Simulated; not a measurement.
**Blue phosphorene bilayer (AA) in a perpendicular field**

Wanted: the out-of-plane response of the blue phosphorene bilayer (AA). A positive field points along +c.

Program: an electronic-structure code. Level of theory: plane-wave DFT, LDA, built-in PAW. Results are calculated unless marked as measured.

Most raw output is cut from this account.

### 1. Set-up

The cell holds 4 atoms: 4 P. Its edges and angles: a = 3.280 Å, b = 3.280 Å, c = 23.680 Å, α = 90.0°, β = 90.0°, γ = 120.0°. Regions: layer 1: blue phosphorene, 2 atoms (2 P); layer 2: blue phosphorene, 2 atoms (2 P). Vacuum lies along c.

### 2. Relaxing the slab

The starting cell is a guess, so the in-plane lattice and the atoms are relaxed first, with the slab cut off from its images along the normal. The program lengthens the vector along the normal by itself, so c and the volume that it reports differ from the typed ones.

input.yaml reads:

```yaml
crystal:
  lattice:
    - [3.28, 0.0, 0.0]
    - [-1.64, 2.8405633244, 0.0]
    - [0.0, 0.0, 23.68]
  atoms:
    - { symbol: P, position: [0.6666666667, 0.3333333333, 0.3800675676] }
    - { symbol: P, position: [0.3333333333, 0.6666666667, 0.4324324324] }
    - { symbol: P, position: [0.6666666667, 0.3333333333, 0.5675675676] }
    - { symbol: P, position: [0.3333333333, 0.6666666667, 0.6199324324] }
  periodic: [true, true, false]
kpoints:
  mp_grid: { grid: [12, 12, 1] }
hamiltonian:
  xc: lda
scf:
  occupations: { method: fermi_dirac, width: 0.05 }
  convergence: { dr2_threshold: 1.0e-09 }
relax:
  f_tol: 0.004
  max_steps: 90
  cell: {}
output:
  write_potential: true
  write_density: true
  volumetric_format: npy
```

Launch:

```sh
$ dft run input.yaml --threads 2 --pin off --max-ram 3072MiB --backend cpu --events-out ev --progress --plain --runs-dir out
```

Run time: 42 s. Hardware: 2 threads of Arm Neoverse N1, shared host; peak memory 0.48 GiB.

Relaxation path:

```
step  energy less that of the first step (eV)  largest force component (eV/Å)  volume (Å³)
   1                                   0.0000                          0.2042       327.59
   2                                  -0.0130                          0.4955       316.21
   3                                  -0.0332                          0.2648       317.86
   4                                  -0.0370                          0.1382       316.81
   5                                  -0.0385                          0.0059       315.97
   6                                  -0.0385                          0.0004       315.91
  7*                                  -0.0378                          0.0006       315.91
```

Relaxation steps marked * repeat the geometry before them on a plane-wave basis chosen anew for their cell, so energy and pressure can jump there.

The run keeps the 12 symmetry operations that it works with, so distortions that break them were not tested.

```
cell as run  before  after  change
      a (Å)   3.280  3.221  -1.8 %
      b (Å)   3.280  3.221  -1.8 %
```

The atoms that moved most (Å, along periodic axes as changes of fractional coordinates times the final cell, across vacuum about the mean position):

```csv
atom,dx,dy,dz,length
P3,0.000,0.000,-0.037,0.037
P2,0.000,0.000,0.037,0.037
P1,0.000,0.000,0.036,0.036
P4,0.000,0.000,-0.036,0.036
```

Final coordinates:

```xyz
4
Lattice="3.2210 0.0000 0.0000 -1.6105 2.7895 0.0000 0.0000 0.0000 35.1600" Properties=species:S:1:pos:R:3
P     1.6105    0.9298    9.0356
P     0.0000    1.8596   10.2766
P     1.6105    0.9298   13.4034
P     0.0000    1.8596   14.6444
```

The lattice constant a goes from 3.280 to 3.221 Å.

### 3. Atoms held, field 0

A sawtooth potential applies the field, turning back in the middle of the vacuum. With the dipole correction the typed value is the field outside the slab. The induced dipole is small, so the SCF threshold is tight.

The cell differs from the one that the last finished run ended in (c 35.160 → 23.609 Å).

input.yaml reads:

```yaml
crystal:
  lattice:
    - [3.2210051392, 0.0, 0.0]
    - [-1.6105025696, 2.7894722763, 0.0]
    - [0.0, 0.0, 23.608858291]
  atoms:
    - { symbol: P, position: [0.6666666667, 0.3333333333, 0.3812128435] }
    - { symbol: P, position: [0.3333333333, 0.6666666667, 0.4337780011] }
    - { symbol: P, position: [0.6666666667, 0.3333333333, 0.5662219989] }
    - { symbol: P, position: [0.3333333333, 0.6666666667, 0.6187871565] }
kpoints:
  mp_grid: { grid: [18, 18, 1] }
  band_path:
    path: [[0, 0, 0], [0.5, 0, 0], [0.33333333, 0.33333333, 0], [0, 0, 0]]
    npoints: 16
hamiltonian:
  xc: lda
scf:
  occupations: { method: fermi_dirac, width: 0.05 }
  convergence: { dr2_threshold: 1.0e-10 }
efield:
  axis: 3
  dipole_correction: true
  ramp_position: 0.97
  ramp_width: 0.06
  amplitude: 0
output:
  dos: { projected: true, e_range: [-6, 5] }
  bader: true
  write_potential: true
  write_density: true
  volumetric_format: npy
  elf: true
```

Wall time 48 s (2 threads); peak memory 0.42 GiB.

This step gave:

| Quantity | Value |
| --- | --- |
| dipole along the normal | -1.34e-6 e·Å |
| gap along the path | 0.7952 eV |
| smallest direct gap along the path | 1.612 eV |
| ionisation energy, upper face | 5.708 eV |
| electron affinity, upper face | 4.913 eV |
| gap, the smaller of path and mesh | 0.7939 eV |

Running mean over a fixed 2.5 Å (it still follows the layers) of the planar mean; the ramp of the sawtooth is left out. The electron's electrostatic potential energy less the Fermi level by z:

```
z (Å)  electron's electrostatic potential energy less the Fermi level (eV)
  3.0                                                                 5.25
  3.5                                                                 5.25
  4.0                                                                 5.25
  4.5                                                                 5.25
  5.0                                                                 5.24
  5.5                                                                 5.24
  6.0                                                                 5.20
  6.5                                                                 5.04
  7.0                                                                 4.39
  7.5                                                                 2.17
  8.0                                                                -1.40
  8.5                                                                -4.61
  9.0                                                                -7.98
  9.5                                                                -10.4
 10.0                                                                -9.46
 10.5                                                                -6.23
 11.0                                                                -3.26
 11.5                                                               -0.656
 12.0                                                               -0.313
 12.5                                                                -2.66
 13.0                                                                -5.51
 13.5                                                                -8.83
 14.0                                                                -10.6
 14.5                                                                -8.69
 15.0                                                                -5.30
 15.5                                                                -2.15
 16.0                                                                 1.44
 16.5                                                                 4.10
 17.0                                                                 4.96
 17.5                                                                 5.18
 18.0                                                                 5.23
 18.5                                                                 5.24
 19.0                                                                 5.25
 19.5                                                                 5.25
 20.0                                                                 5.25
 20.5                                                                 5.25
```

The density of states has structure finer than the step of the table below, so its rows give means over 0.25 eV, whole bins alone (the curve runs from -6 to 2.3 eV). Peaks (eV: height): -4.950: 3.83, -2.200: 5.26, -1.950: 4.76, -1.620: 6.03, -0.490: 4.49, 1.910: 3.95, 1.990: 3.95.

Table of density of states by energy, zero at the Fermi level of the run, which the smearing sets inside the gap; means over each step:

| energy (eV) | density of states (states/eV a cell) |
| --- | --- |
| -5.75 | 1.67 |
| -5.50 | 2.46 |
| -5.25 | 1.67 |
| -5.00 | 3.32 |
| -4.75 | 2.06 |
| -4.50 | 1.84 |
| -4.25 | 2.34 |
| -4.00 | 2.08 |
| -3.75 | 2.18 |
| -3.50 | 2.93 |
| -3.25 | 1.84 |
| -3.00 | 1.49 |
| -2.75 | 2.25 |
| -2.50 | 1.88 |
| -2.25 | 2.99 |
| -2.00 | 3.03 |
| -1.75 | 3.54 |
| -1.50 | 2.67 |
| -1.25 | 0.856 |
| -1.00 | 0.554 |
| -0.75 | 0.679 |
| -0.50 | 1.62 |
| -0.25 | 0 |
| 0.00 | 0 |
| 0.25 | 0.00824 |
| 0.50 | 0.526 |
| 0.75 | 1.08 |
| 1.00 | 1.39 |
| 1.25 | 1.96 |
| 1.50 | 2.67 |
| 1.75 | 2.68 |
| 2.00 | 3.11 |

Projected DOS per atom over height of the atomic layer and energy from the Fermi level. Layers: P P P P from below.

Ten even steps from '_' (0.00 states/eV) to '@' (0.97 states/eV), each cell a mean:
```
********
********
========
::::::::
........
________
________
--====--
........
::::::::
@@%%%%@@
%%####%%
++++++++
==++++==
========
##****##
++++++++
++++++++
========
##****##
==****==
--------
```
Columns: height of the atomic layer (Å) from 9 to 14.6 (not evenly spaced); rows upwards: energy from the Fermi level (eV) from -5.96 to 2.23.

The electronic bands at the labelled points (eV, zero at the Fermi level of the run, which the smearing sets inside the gap):

| point | band 7 | band 8 | band 9 | band 10 | band 11 | band 12 | band 13 | band 14 |
| --- | --- | --- | --- | --- | --- | --- | --- | --- |
| Γ | -1.16 | -1.10 | -1.10 | -0.61 | 2.89 | 2.89 | 2.91 | 2.91 |
| halfway | -2.59 | -2.52 | -1.79 | -0.62 | 1.04 | 1.32 | 3.72 | 4.07 |
| M | -3.44 | -3.37 | -2.96 | -2.33 | 0.68 | 0.83 | 1.85 | 2.97 |
| halfway | -4.12 | -3.39 | -2.86 | -2.24 | 1.51 | 1.75 | 2.94 | 3.40 |
| K | -3.29 | -3.29 | -2.60 | -2.60 | 0.34 | 1.25 | 3.69 | 3.69 |
| halfway | -3.99 | -3.90 | -1.63 | -0.70 | 2.33 | 2.63 | 2.94 | 3.41 |
| Γ | -1.16 | -1.10 | -1.10 | -0.61 | 2.89 | 2.89 | 2.91 | 2.91 |

Valence density in the ca plane at fractional y = 0.333, with atoms of P within 0.2 Å of it. It is the smooth field of the valence electrons, not physical close to the nuclei.

Ten even steps from '0' (0.00 e/Å³) to '9' (0.72 e/Å³), each cell a mean:
```
00000000000025788643110124788753100000000000
00000000000149758742100148858842100000000000
00000000000259516741000159615742100000000000
00000000000148869742100148868842100000000000
00000000000024678653210124678753210000000000
00000000000001245554310001245554310000000000
00000000000001124555310001124555310000000000
00000000000012345554210011345554310000000000
```
Columns run along c (16.0 Å, from fractional 0.15 to 0.83 of the cell), rows up along a (3.2 Å). Atoms in or near the plane, at fractional coordinates: P at (0.38, 0.67), P at (0.57, 0.67).

Electrostatic potential energy in the ca plane at fractional y = 0.333, with atoms of P within 0.2 Å of it. With pseudopotentials it is smooth inside the atoms' cores, unlike the true potential.

Ten even steps from '0' (-57 eV) to '9' (4 eV), each cell a mean:
```
99999999999998656889999998656889999999999999
99999999999985001689999985101689999999999999
99999999999983000589999984000489999999999999
99999999999985102689999986102689999999999999
99999999999998657888999998656888999999999999
99999999999999988888899999988888899999999999
99999999999999998877899999998877899999999999
99999999999999888888999999888888899999999999
```
Columns run along c (16.0 Å, from fractional 0.15 to 0.83 of the cell; values clipped at the 3rd and 97th percentile), rows up along a (3.2 Å). Atoms in or near the plane, at fractional coordinates: P at (0.38, 0.67), P at (0.57, 0.67).

ELF in the ca plane at fractional y = 0.333, with atoms of P within 0.2 Å of it. It is the smooth field of the valence electrons, not physical close to the nuclei.

Ten even steps from '0' (0.00) to '9' (0.97), each cell a mean:
```
00000000135788877764310278877764321000000000
00000000268999514642100599514642100000000000
00000001369999201531001699301442000000000000
00000000258999525642100599625652100000000000
00000000025788777765420268777765432100000000
00000000001233456666651023456666765310000000
00000000000001134567762001124567776420000000
00000000001234556666651024456666765310000000
```
Columns run along c (16.0 Å, from fractional 0.15 to 0.83 of the cell), rows up along a (3.2 Å). Atoms in or near the plane, at fractional coordinates: P at (0.38, 0.67), P at (0.57, 0.67).

The gap is 0.79 eV, with the valence edge 5.71 eV and the conduction edge 4.91 eV under the upper vacuum level.

### 4. Atoms held, field 0.1 V/Å

input.yaml, as its differences from that of step 3:

```diff
@@ -25,6 +25,4 @@
   ramp_width: 0.06
-  amplitude: 0
+  amplitude: 0.1
 output:
-  dos: { projected: true, e_range: [-6, 5] }
-  bader: true
   write_potential: true
@@ -32,2 +30 @@
   volumetric_format: npy
-  elf: true
```

Wall time 21 s (2 threads); peak memory 0.4 GiB; 38 s of CPU time.

The dipole is 0.0379 e·Å, and the gap 0.792 eV.

### 5. Atoms held, field -0.1 V/Å

input.yaml, as its differences from that of step 4:

```diff
@@ -25,3 +25,3 @@
   ramp_width: 0.06
-  amplitude: 0.1
+  amplitude: -0.1
 output:
```

Elapsed: 26 s, on 2 threads; peak memory 0.4 GiB.

The dipole is -0.0379 e·Å, and the gap 0.792 eV.

### 6. Atoms held, field 0.5 V/Å

input.yaml, as its differences from that of step 5:

```diff
@@ -25,3 +25,3 @@
   ramp_width: 0.06
-  amplitude: -0.1
+  amplitude: 0.5
 output:
```

Run time: 21 s. Hardware: 2 threads; peak memory 0.41 GiB.

The dipole is 0.190 e·Å, and the gap 0.756 eV.

### 7. Atoms held, field -0.3 V/Å

input.yaml, as its differences from that of step 6:

```diff
@@ -25,4 +25,6 @@
   ramp_width: 0.06
-  amplitude: 0.5
+  amplitude: -0.3
 output:
+  dos: { projected: true, e_range: [-6, 5] }
+  bader: true
   write_potential: true
@@ -30 +32,2 @@
   volumetric_format: npy
+  elf: true
```

Run time: 54 s. Hardware: 2 threads; peak memory 0.41 GiB; 97 s of CPU time.

The dipole is -0.114 e·Å, and the gap 0.780 eV.

### 8. Response, atoms held

This step: plane-wave DFT, LDA, built-in PAW; response to a field along the normal, atoms held.

The dipoles give the slope, and the difference of two potentials shows where the field is screened.

Numbers from this step:

* equivalent conductor thickness p/(ε₀AE): 7.623 Å
* distance between the outer atoms: 5.609 Å

Dipole of the cell against applied field:

| applied field (V/Å) | dipole of the cell (e·Å) |
| --- | --- |
| -0.300 | -0.114 |
| -0.100 | -0.0379 |
| 0.000 | -1.3e-6 |
| 0.100 | 0.0379 |
| 0.500 | 0.190 |

Local field over the applied field, running mean. From the potentials at -0.1 and 0.1 V/Å; running mean over 2.5 Å. Table of local field over applied field by z:

| z (Å) | local field over applied field |
| --- | --- |
| 4.5 | 0.997 |
| 5.0 | 0.992 |
| 5.5 | 0.979 |
| 6.0 | 0.946 |
| 6.5 | 0.875 |
| 7.0 | 0.749 |
| 7.5 | 0.583 |
| 8.0 | 0.406 |
| 8.5 | 0.238 |
| 9.0 | 0.112 |
| 9.5 | 0.0554 |
| 10.0 | 0.0590 |
| 10.5 | 0.105 |
| 11.0 | 0.166 |
| 11.5 | 0.201 |
| 12.0 | 0.203 |
| 12.5 | 0.177 |
| 13.0 | 0.118 |
| 13.5 | 0.0662 |
| 14.0 | 0.0512 |
| 14.5 | 0.0945 |
| 15.0 | 0.206 |
| 15.5 | 0.368 |
| 16.0 | 0.544 |
| 16.5 | 0.715 |
| 17.0 | 0.852 |
| 17.5 | 0.935 |
| 18.0 | 0.974 |
| 18.5 | 0.990 |
| 19.0 | 0.997 |

Electrons, planar mean, per unit field. The induced electron density by z:

z (Å), induced electron density (e/Å³ per V/Å) and a bar from the least value:
```
      4.5    0.00001 ###############
      5.0    0.00003 ###############
      5.5    0.00010 ###############
      6.0    0.00027 ################
      6.5    0.00067 ##################
      7.0    0.00153 ######################
      7.5    0.00278 ############################
      8.0    0.00329 ##############################
      8.5    0.00142 #####################
      9.0    0.00080 ##################
      9.5    0.00038 ################
     10.0   -0.00079 ###########
     10.5   -0.00050 ############
     11.0   -0.00147 ########
     11.5   -0.00105 ##########
     12.0    0.00070 ##################
     12.5    0.00159 ######################
     13.0    0.00060 #################
     13.5    0.00076 ##################
     14.0   -0.00004 ##############
     14.5   -0.00088 ##########
     15.0   -0.00102 ##########
     15.5   -0.00309 
     16.0   -0.00302 
     16.5   -0.00178 ######
     17.0   -0.00082 ###########
     17.5   -0.00033 #############
     18.0   -0.00012 ##############
     18.5   -0.00004 ##############
     19.0   -0.00001 ##############
```

The smaller of the gaps on the path and on the k-mesh, counted as 0 under 0.03 eV. The gap by applied field:

```csv
applied field (V/Å),gap (eV)
-0.300,0.780
-0.100,0.792
0.000,0.794
0.100,0.792
0.500,0.756
```

By hand: between -0.1 and 0.1 V/Å the dipole changes by 0.07571 e·Å, a slope of 0.3785 e·Å²/V. A perfect conductor of thickness t has p = ε₀AEt, so t = 180.95 × 0.3785 / 8.985 = 7.62 Å (e/ε₀ = 180.95 V·Å, A in Å²).

The induced dipole is that of a conductor 7.62 Å thick.

### 9. Varying the input

This step: plane-wave DFT, LDA, built-in PAW.

An input spoilt on purpose, to show how the run answers: it repeats the earlier run at 0.1 V/Å with efield.ramp_width from 0.06 to 0.9, and scf.max_iter set to 80.

input.yaml, as its differences from that of step 7:

```diff
@@ -20,2 +20,3 @@
   convergence: { dr2_threshold: 1.0e-10 }
+  max_iter: 80
 efield:
@@ -24,7 +25,5 @@
   ramp_position: 0.97
-  ramp_width: 0.06
-  amplitude: -0.3
+  ramp_width: 0.9
+  amplitude: 0.1
 output:
-  dos: { projected: true, e_range: [-6, 5] }
-  bader: true
   write_potential: true
@@ -32,2 +31 @@
   volumetric_format: npy
-  elf: true
```

Elapsed: 0.5 s, on 2 threads; peak memory 0.23 GiB.

The input was rejected at the start.

The program's message: “Error: efield: ion 0 (P) at fractional coordinate 0.3812 along the field axis lies inside the sawtooth ramp with 2 of the planes that the density is read on at each end, [0.9575, 0.8825] — the ramp mu …”

The fault put into the input: a ramp so wide that it reaches the atoms.

### 10. Varying the input

An input spoilt on purpose, to show how the run answers: it repeats the earlier run at 0.1 V/Å with scf.occupations from method: fermi_dirac, width: 0.05 to method: gaussian, width: 1.0, and scf.max_iter set to 80.

input.yaml, as its differences from that of step 9:

```diff
@@ -18,3 +18,3 @@
 scf:
-  occupations: { method: fermi_dirac, width: 0.05 }
+  occupations: { method: gaussian, width: 1.0 }
   convergence: { dr2_threshold: 1.0e-10 }
@@ -25,3 +25,3 @@
   ramp_position: 0.97
-  ramp_width: 0.9
+  ramp_width: 0.06
   amplitude: 0.1
```

It took 23 s on 2 threads; peak memory 0.43 GiB; 41 s of CPU time.

| quantity | this run | earlier run | difference |
| --- | --- | --- | --- |
| dipole along the normal (e·Å) | 0.03994 | 0.03785 | 0.0021 |
| gap along the path (eV) | 0.8244 | 0.7936 | 0.031 |
| smallest direct gap along the path (eV) | 1.655 | 1.609 | 0.046 |

What moves beyond 0.01 in its unit (for the dipole 0.5 % and 5e-5 e·Å): dipole along the normal (+0.00209 e·Å), smallest direct gap along the path (+0.0465 eV) and gap along the path (+0.0308 eV).

The fault (a smearing of electronvolts) shows in the results, which are not taken further.

### 11. What came out

| Property | Result |
| --- | --- |
| gap without field | 0.794 eV |
| ionisation energy, upper face | 5.71 eV |
| electron affinity, upper face | 4.91 eV |
| equivalent conductor thickness, atoms held | 7.62 Å |

What this shows: The induced dipole equals that of a perfect conductor 7.62 Å thick, while the outer atoms lie 5.61 Å apart; an out-of-plane ε follows only once a thickness t is chosen, by 1 − 1/ε = 7.62 Å / t. The gap goes from 0.79 eV to 0.76 eV at 0.5 V/Å. Semilocal functionals give gaps that are too small, and excitons are not included.

[Logs are printed without paths, hosts, clocks, repeated set-up lines and the standing remarks that a program may print on its own settings, such as how far it seeks lower states.]

[Hosts, paths, dates, database ids (printed as entryN), source tags and the programs' standing remarks are cut or masked in the printed files.]

[Maps of the electrostatic potential energy from the program leave out the sawtooth potential of an applied field or a dipole correction, so their vacuum need not be flat; planar profiles and work functions include it.]
